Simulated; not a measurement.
# Quasiparticle gap of Si2WN4 (MoSi2N4 type monolayer)

Wanted: the gap of Si2WN4 (MoSi2N4 type monolayer) with a many-body correction, and the time that it takes.

Program: an electronic-structure code. Level of theory: PBEsol, then G0W0 on it, plane waves, PAW. Results are calculated unless marked as measured.

**1. Set-up**

The cell holds 7 atoms: 1 W, 4 N and 2 Si. Cell: a = 2.910 Å, b = 2.910 Å, c = 41.200 Å, α = 90.0°, β = 90.0°, γ = 120.0°. It derives from N4Si2W1. Vacuum lies along c.

Structure file:

```xyz
7
Lattice="2.9100 0.0000 0.0000 -1.4550 2.5201 0.0000 0.0000 0.0000 41.2000" Properties=species:S:1:pos:R:3
W     0.0000    0.0000   20.6000
N     0.0000    1.6801   21.8500
N     0.0000    1.6801   19.3500
Si    0.0000    1.6801   23.6000
Si    0.0000    1.6801   17.6000
N     1.4550    0.8400   24.1000
N     1.4550    0.8400   17.1000
```

The start is a generated structure, not a measured one. At the settings of the band run the largest force is still 0.08 eV/Å. Spin-orbit coupling is left out unless a step names it. The Coulomb interaction is cut off across the vacuum.

The logs state that the PAW files were generated under PBE.

**2. Relaxing the structure**

The structure is relaxed first.

This step: DFT, PBEsol-D3(BJ), plane waves, PAW; PAW set soft_1.

input.yaml

```yaml
crystal:
  lattice:
    - [2.91, 0.0, 0.0]
    - [-1.455, 2.520133925, 0.0]
    - [0.0, 0.0, 41.2]
  atoms:
    - { symbol: W, position: [0.0, 0.0, 0.5] }
    - { symbol: "N", position: [0.3333333333, 0.6666666667, 0.5303398058] }
    - { symbol: "N", position: [0.3333333333, 0.6666666667, 0.4696601942] }
    - { symbol: Si, position: [0.3333333333, 0.6666666667, 0.572815534] }
    - { symbol: Si, position: [0.3333333333, 0.6666666667, 0.427184466] }
    - { symbol: "N", position: [0.6666666667, 0.3333333333, 0.5849514563] }
    - { symbol: "N", position: [0.6666666667, 0.3333333333, 0.4150485437] }
  periodic: [true, true, false]
kpoints:
  mp_grid: { grid: [9, 9, 1] }
hamiltonian:
  xc: pbesol
  dispersion: d3bj
  pseudopotentials: { kind: paw, paw: { folder: soft_1 }, xc_functional: pbe }
scf:
  occupations: { method: fermi_dirac, width: 0.02 }
relax:
  f_tol: 0.01
  max_steps: 100
  cell: {}
output:
  write_density: true
  write_potential: true
  elf: true
  volumetric_format: npy
```

The run is started by

```console
$ dft run input.yaml --threads 2 --pin off --max-ram 92160MiB --backend cuda --events-out ev --progress --plain --runs-dir out --devices 1 --max-vram 13GiB
```

Numbers of over 12 decimals in the logs are rounded to 6 here.

The log of the run:

```text
GPUs: using 1 of 1 available (devices: 1).
Engine: dft, x86_64-unknown-linux-gnu
Pseudopotentials: kind: paw
Pseudopotential: W, paw, valence charge 14, recommended cutoff 420 eV (normal), soft_1/W.paw
Pseudopotential: N, paw, valence charge 5, recommended cutoff 420 eV (normal), soft_1/N.paw
Pseudopotential: Si, paw, valence charge 4, recommended cutoff 420 eV (normal), soft_1/Si.paw
Functional definition: PBEsol
  exchange = pbesol_x
  correlation = pbesol_c
device memory: the entry about to start is reckoned to put 1.9 GiB on a device that reports 38.5 GiB free (of which the cap on the GPU budget leaves the run 13.0 GiB)
GPU FFT provider: cuFFT
GPU libraries: cuBLAS 13.8.2, cuFFT 12.4.0, cuSOLVER 12.3.4
Crystal: 7 atoms, lattice volume = 302.144 Å³
Basis set: ecut = 420 eV, 5861 PW (Γ), exchange–correlation on 40×40×576 points (8 copies of the dense FFT grid, shifted against one another)
Bands: 28, of which v1, the nominal top of the filled ones, is band 21 counted from 1 (20 counted from 0)
Symmetry: 12 space group operations
Space group: P-6m2 (ITA 187), of the structure as read, at distance tolerance 6.7e-5 Å
k-points: 12 of 81 (time reversal used)
Non-local potential: W, projectors of the file, l = 0: 3, l = 1: 2, l = 2: 2, l = 3: 1
Non-local potential: N, projectors of the file, l = 0: 2, l = 1: 2, l = 2: 1
Non-local potential: Si, projectors of the file, l = 0: 2, l = 1: 2, l = 2: 1
PAW form: soft (Blöchl's): semilocal exchange-correlation on the pseudo side does not see the compensation charge
PAW frozen core: W, regenerated for the run's functional, and the local potential with it (the file was generated under x = pbe(κ = 0.804, μ = 0.219515), c = pbe(β = 0.066725))
PAW frozen core: N, regenerated for the run's functional, and the local potential with it (the file was generated under x = pbe(κ = 0.804, μ = 0.219515), c = pbe(β = 0.066725))
PAW frozen core: Si, regenerated for the run's functional, and the local potential with it (the file was generated under x = pbe(κ = 0.804, μ = 0.219515), c = pbe(β = 0.066725))
PAW one-centre angular grid: W, 590 points (default); XC on 64 Gauss nodes
PAW one-centre angular grid: N, 110 points (default); XC on 64 Gauss nodes
PAW one-centre angular grid: Si, 110 points (default); XC on 64 Gauss nodes
Initial density: superposition of atomic densities (neutral atoms: chi_scale 0, normalization atom)
Initial wavefunctions: pseudopotential atomic-orbital guess
GPU buffer pool allocated for 115200 grid points (all kernels)
GPU transforms: local potential and band sums: pruned to the plane-wave sphere, on 20×20×288
Functional: x = pbesol(κ = 0.804, μ = 0.123457), c = pbesol(β = 0.046)
SCF iter   1: F=—  HF=-13030.410047 eV  |F-HF|=—  |Δ(HF+E_count)|=         —  Δρ=8.42e-2  dr2=2.38e1  ethr=3.10e-3  ⟨swp⟩=19.4  Hψ=3463  notcnv=0
preconditioner: auto → Resta (q_TF=auto, 1.964 Å⁻¹)  ε∞=1.8  [insulator: Δε(μ)=2.341 eV  Ē_g=13.560 eV  σ=0.020 eV  W_gap=1.00  n_scr=24 (ndim 8)  ℏωp=12.5 eV  f_vac=0.735  D(μ)=0.00/eV (n_scr^D=0)  ε∞_Penn≈1.8  vacuum switching on, ρ_ref=1.3e-2 e/Å³]
SCF iter   2: F=—  HF=-13024.600214 eV  |F-HF|=—  |Δ(HF+E_count)|=    5.81e0  Δρ=4.11e-2  dr2=5.87e0  ethr=3.10e-3  ⟨swp⟩=6.0  Hψ=1479  notcnv=0  defer=12
SCF iter   3: F=—  HF=-13023.626501 eV  |F-HF|=—  |Δ(HF+E_count)|=   9.74e-1  Δρ=1.59e-2  dr2=6.97e-1  ethr=3.10e-3  ⟨swp⟩=4.6  Hψ=991  notcnv=0  defer=12
SCF iter   4: F=—  HF=-13023.498939 eV  |F-HF|=—  |Δ(HF+E_count)|=   1.28e-1  Δρ=7.59e-3  dr2=9.31e-2  ethr=1.66e-3  ⟨swp⟩=3.2  Hψ=555  notcnv=0  defer=12
SCF iter   5: F=—  HF=-13023.499919 eV  |F-HF|=—  |Δ(HF+E_count)|=   9.80e-4  Δρ=1.78e-3  dr2=1.75e-2  ethr=2.22e-4  ⟨swp⟩=3.5  Hψ=750  notcnv=0  defer=12
SCF iter   6: F=—  HF=-13023.496762 eV  |F-HF|=—  |Δ(HF+E_count)|=   3.16e-3  Δρ=5.03e-4  dr2=1.37e-3  ethr=4.16e-5  ⟨swp⟩=3.6  Hψ=749  notcnv=0  defer=12
SCF iter   7: F=—  HF=-13023.496561 eV  |F-HF|=—  |Δ(HF+E_count)|=   2.01e-4  Δρ=1.98e-4  dr2=2.78e-4  ethr=3.27e-6  ⟨swp⟩=3.5  Hψ=878  notcnv=0  defer=12
SCF iter   8: F=—  HF=-13023.496569 eV  |F-HF|=—  |Δ(HF+E_count)|=   8.12e-6  Δρ=6.69e-5  dr2=2.27e-5  ethr=6.62e-7  ⟨swp⟩=2.8  Hψ=550  notcnv=0  defer=12
SCF iter   9: F=—  HF=-13023.496723 eV  |F-HF|=—  |Δ(HF+E_count)|=   1.54e-4  Δρ=1.94e-5  dr2=1.23e-6  ethr=5.41e-8  ⟨swp⟩=3.2  Hψ=704  notcnv=0  defer=12
SCF iter  10: F=-13023.496723 eV  HF=-13023.496723 eV  |F-HF|=4.40e-8  |Δ(HF+E_count)|=   1.79e-8  Δρ=4.48e-6  dr2=6.30e-8  ethr=2.38e-10  ⟨swp⟩=15.1  Hψ=4111  notcnv=0
SCF 1 converged in 10 iterations: F = -13023.496723 eV  dr2 = 6.30e-8
  greatest PAW one-centre occupation: 0.999 electrons in one spin orbital (limit 2), on the W atom at site 0 (counted from 0), in its partial waves of l = 0
relax step   1: F+E_penalty+E_count = -13023.49672276 eV  Δ(F+E_penalty+E_count) = +0.000e0 eV  max|allowed force component| = 3.060e-1 eV/Å  Δτ_max = 0.0000 Å  P = -7.543 N/m  Ω = 302.144 Å³  fix = [c, alpha, beta]  reactions: c +0.000 N/m  (10 SCF iters, dr2 threshold 1.00e-7 eV, accepted)
[... from here on, the SCF cycles and remarks between the steps are left out ...]
[...]
relax step   4: F+E_penalty+E_count = -13023.53958257 eV  Δ(F+E_penalty+E_count) = -1.812e-4 eV  max|allowed force component| = 2.590e-2 eV/Å  Δτ_max = 0.0059 Å  P = -0.020 N/m  Ω = 296.658 Å³  energy of the carried Pulay correction = +2.441e-3 eV  fix = [c, alpha, beta]  reactions: c +0.000 N/m  (5 SCF iters, dr2 threshold 1.11e-7 eV, accepted)
relax step   5: F+E_penalty+E_count = -13023.53959078 eV  Δ(F+E_penalty+E_count) = -8.215e-6 eV  max|allowed force component| = 1.657e-2 eV/Å  Δτ_max = 0.0008 Å  P = +0.042 N/m  Ω = 296.668 Å³  energy of the carried Pulay correction = +2.437e-3 eV  fix = [c, alpha, beta]  reactions: c +0.000 N/m  (5 SCF iters, dr2 threshold 4.19e-8 eV, accepted)
relax step   6: F+E_penalty+E_count = -13023.53959348 eV  Δ(F+E_penalty+E_count) = -2.697e-6 eV  max|allowed force component| = 2.568e-4 eV/Å  Δτ_max = 0.0003 Å  P = -0.000 N/m  Ω = 296.678 Å³  energy of the carried Pulay correction = +2.433e-3 eV  fix = [c, alpha, beta]  reactions: c +0.000 N/m  (4 SCF iters, dr2 threshold 1.72e-8 eV, accepted)
relax step   7: F+E_penalty+E_count = -13023.53746659 eV  Δ(F+E_penalty+E_count) = +2.127e-3 eV  max|allowed force component| = 2.044e-4 eV/Å  Δτ_max = 0.0000 Å  P = -0.066 N/m  Ω = 296.678 Å³  fix = [c, alpha, beta]  reactions: c +0.000 N/m  stress off target by 6.56e-2 N/m on what of the cell is left free  SCF on the basis re-selected at this cell (its energy is not comparable with the rows above)  (7 SCF iters)
relax step   8: F+E_penalty+E_count = -13023.53749172 eV  Δ(F+E_penalty+E_count) = -2.513e-5 eV  max|allowed force component| = 1.411e-4 eV/Å  Δτ_max = 0.0002 Å  P = -0.002 N/m  Ω = 296.627 Å³  energy of the carried Pulay correction = +2.255e-5 eV  fix = [c, alpha, beta]  reactions: c +0.000 N/m  (5 SCF iters, dr2 threshold 3.72e-9 eV, accepted)
relax step   9: F+E_penalty+E_count = -13023.53748559 eV  Δ(F+E_penalty+E_count) = +6.123e-6 eV  max|allowed force component| = 1.219e-4 eV/Å  Δτ_max = 0.0000 Å  P = -0.002 N/m  Ω = 296.627 Å³  fix = [c, alpha, beta]  reactions: c +0.000 N/m  stress off target by 2.10e-3 N/m on what of the cell is left free  SCF on the basis re-selected at this cell (its energy is not comparable with the rows above)  (6 SCF iters)
basis re-selected at this cell: Δ(F+E_penalty+E_count) = +6.123e-6 eV, ΔP = -0.000 N/m vs the last step (what re-selecting the basis moved, of the pressure what is left beyond the Pulay correction that the steps carried, after the strain that the cell walked since its last selection, with what the two solves' SCF thresholds leave and, on support functions, any second-order correction that the steps lacked; it is no m [...]
WARN: The output density's exchange-correlation potential varies sharply where the density is thin. Do not read a vacuum level from v_tot or v_xc, or from such a field of the output density. On a cell that repeats whose density bears no net charge and no dipole along the vacuum's axis use v_es (v_loc + v_h of the components); under efield.dipole_correction with no amplitude use v_es + v_field, which holds any externa [...]
SCF converged after 6 iterations
Free energy (F): -13023.537486 eV
Harris-Foulkes:  -13023.537486 eV  (|F-HF|=1.20e-10)
Internal energy: -13023.537486 eV  (E = F + TS)
E sigma→0 (E₀):  -13023.537486 eV
Fermi energy:    -4.140526 eV
--- Per-component energies (eV) ---
  E_band       = -865.011826
  E_kinetic    = 1037.999300
  E_local      = -172071.993313  (includes V_loc(G=0)·N_el)
  E_nonlocal   = 160.199125
  E_hartree    = 85446.293593
  E_xc         = -618.723865
  E_vxc        = -633.726217  (∫ρ·V_xc dr)
  E_paw        = -9940.938734  (= ΣΔE_a)
  E_vpaw       = -250.081445  (= ΣTr[D̂ρ^β])
  E_aug_tail   = 0.003607  (compensation charges beyond the density's cutoff)
  E_ewald      = 82964.689258
  E_disp       = -1.463832  (pairwise vdW)
  E_core_change = 0.397374  (= ΣΔE_core)
  E_smearing   = -0.000000  (= −TS)
  E_closure    = 0.000000  (closes the sum)
  Σ components = -13023.537486   (vs F -13023.537486, Δ=0.00e0)
--- Forces (eV/Å), atoms counted from 1 ---
  atom   1  W      0.00000000    -0.00000000     0.00000000
  atom   2  N      0.00000000     0.00000000    -0.00012188
  atom   3  N      0.00000000     0.00000000     0.00012188
  atom   4  Si    -0.00000000     0.00000000    -0.00004845
  atom   5  Si     0.00000000     0.00000000     0.00004845
  atom   6  N      0.00000000    -0.00000000     0.00007042
  atom   7  N      0.00000000    -0.00000000    -0.00007042
  max |Σ_I F_I| component: 2.78e-16 eV/Å
--- 2D stress c σ (N/m, compression-positive) ---
       -0.002104       0.000000       0.000000
        0.000000      -0.002104       0.000000
        0.000000       0.000000       0.000000
  P = ½ c Tr σ = -0.0021 N/m
--- Band table (eV; the first three rows and the last of 12) ---
  k-point 0: bands = [... 17 lower, -8.0480, -8.0480, -7.8794, -5.1796, -2.2183, -2.2183, -1.5495 (-1.5495°), -1.5495 (-1.5495°), ... 3 higher]
  k-point 1: bands = [... 17 lower, -8.3330, -8.2930, -7.6906, -5.4738, -2.4254, -2.2155, -1.7119, -1.1842 (-1.1842°), ... 3 higher]
  k-point 2: bands = [... 17 lower, -8.8167, -8.6903, -7.7974, -6.2932, -2.2520, -2.1170, -1.5268, -0.4051 (-0.4051°), ... 3 higher]
  k-point 11: bands = [... 17 lower, -8.7035, -8.0501, -7.7519, -5.5257, -3.0876, -0.3876, -0.2160, 0.0351, ... 3 higher]
  ° read free of the cell's end (the report's vacuum.weakly_bound_levels)
--- Relaxed structure (7 steps of the walk, 7 accepted, 2 SCFs on fresh bases) ---
  F+E_penalty+E_count = -13023.53748559 eV   max|allowed force component| = 1.219e-4 eV/Å   (the final SCF, on the basis selected at the relaxed cell)
  cell:  # Å, volume = 296.6271 Å³
    - [2.883311, 0, 0.0]
    - [-1.441655, 2.497021, 0.0]
    - [0.0, 0.0, 41.2]
  atoms:
    - { symbol: W, position: [-4.758098676895716e-17, -5.2867763078234654e-17, 0.500000] }
    - { symbol: N, position: [0.333333, 0.666667, 0.530161] }
    - { symbol: N, position: [0.333333, 0.666667, 0.469839] }
    - { symbol: Si, position: [0.333333, 0.666667, 0.572277] }
    - { symbol: Si, position: [0.333333, 0.666667, 0.427723] }
    - { symbol: N, position: [0.666667, 0.333333, 0.584599] }
    - { symbol: N, position: [0.666667, 0.333333, 0.415401] }
```

Elapsed: 27 s, on 1 × NVIDIA H100 80GB HBM3 (shared by 6 runs) with 2 threads of AMD EPYC 7R13 (Zen 3), shared host; peak memory 0.99 GiB; 28 s of CPU time.

The steps of the relaxation:

```csv
step,energy less that of the first step (eV),largest force component (eV/Å),volume (Å³)
1,0.0000,0.3060,302.14
2,-0.0378,0.2833,298.05
3,-0.0427,0.0422,296.34
4,-0.0429,0.0259,296.66
5,-0.0429,0.0166,296.67
6,-0.0429,0.0003,296.68
7*,-0.0407,0.0002,296.68
8,-0.0408,0.0001,296.63
9*,-0.0408,0.0001,296.63
```

Relaxation steps marked * repeat the geometry before them on a plane-wave basis chosen anew for their cell, so energy and pressure can jump there.

The run keeps the 12 symmetry operations that it works with, so distortions that break them were not tested.

```csv
cell as run,before,after,change
a (Å),2.910,2.883,-0.9 %
b (Å),2.910,2.883,-0.9 %
```

The atoms that moved most (Å, along periodic axes as changes of fractional coordinates times the final cell, across vacuum about the mean position):

```csv
atom,dx,dy,dz,length
Si4,0.000,0.000,-0.022,0.022
Si5,0.000,0.000,0.022,0.022
N6,0.000,0.000,-0.015,0.015
N7,0.000,0.000,0.015,0.015
N2,0.000,0.000,-0.007,0.007
N3,0.000,0.000,0.007,0.007
```

The program's warnings for this run: band table not solved further; xc potential rough in thin density.

[end of part 1 of 3]

[Paths, hosts, dates, memory and timing lines, banners, echoed tables and standing remarks are left out of the program output.]

[Logs are printed without paths, hosts, clocks, repeated set-up lines and the standing remarks that a program may print on its own settings, such as how far it seeks lower states.]

[Runs of the session that timed out or met a known fault of the program may be left out.]

[Cells called generated may have been cut or substituted from an entry of the Crystallography Open Database or the Materials Project.]

[Hosts, paths, dates, database ids (printed as entryN), source tags and the programs' standing remarks are cut or masked in the printed files.]
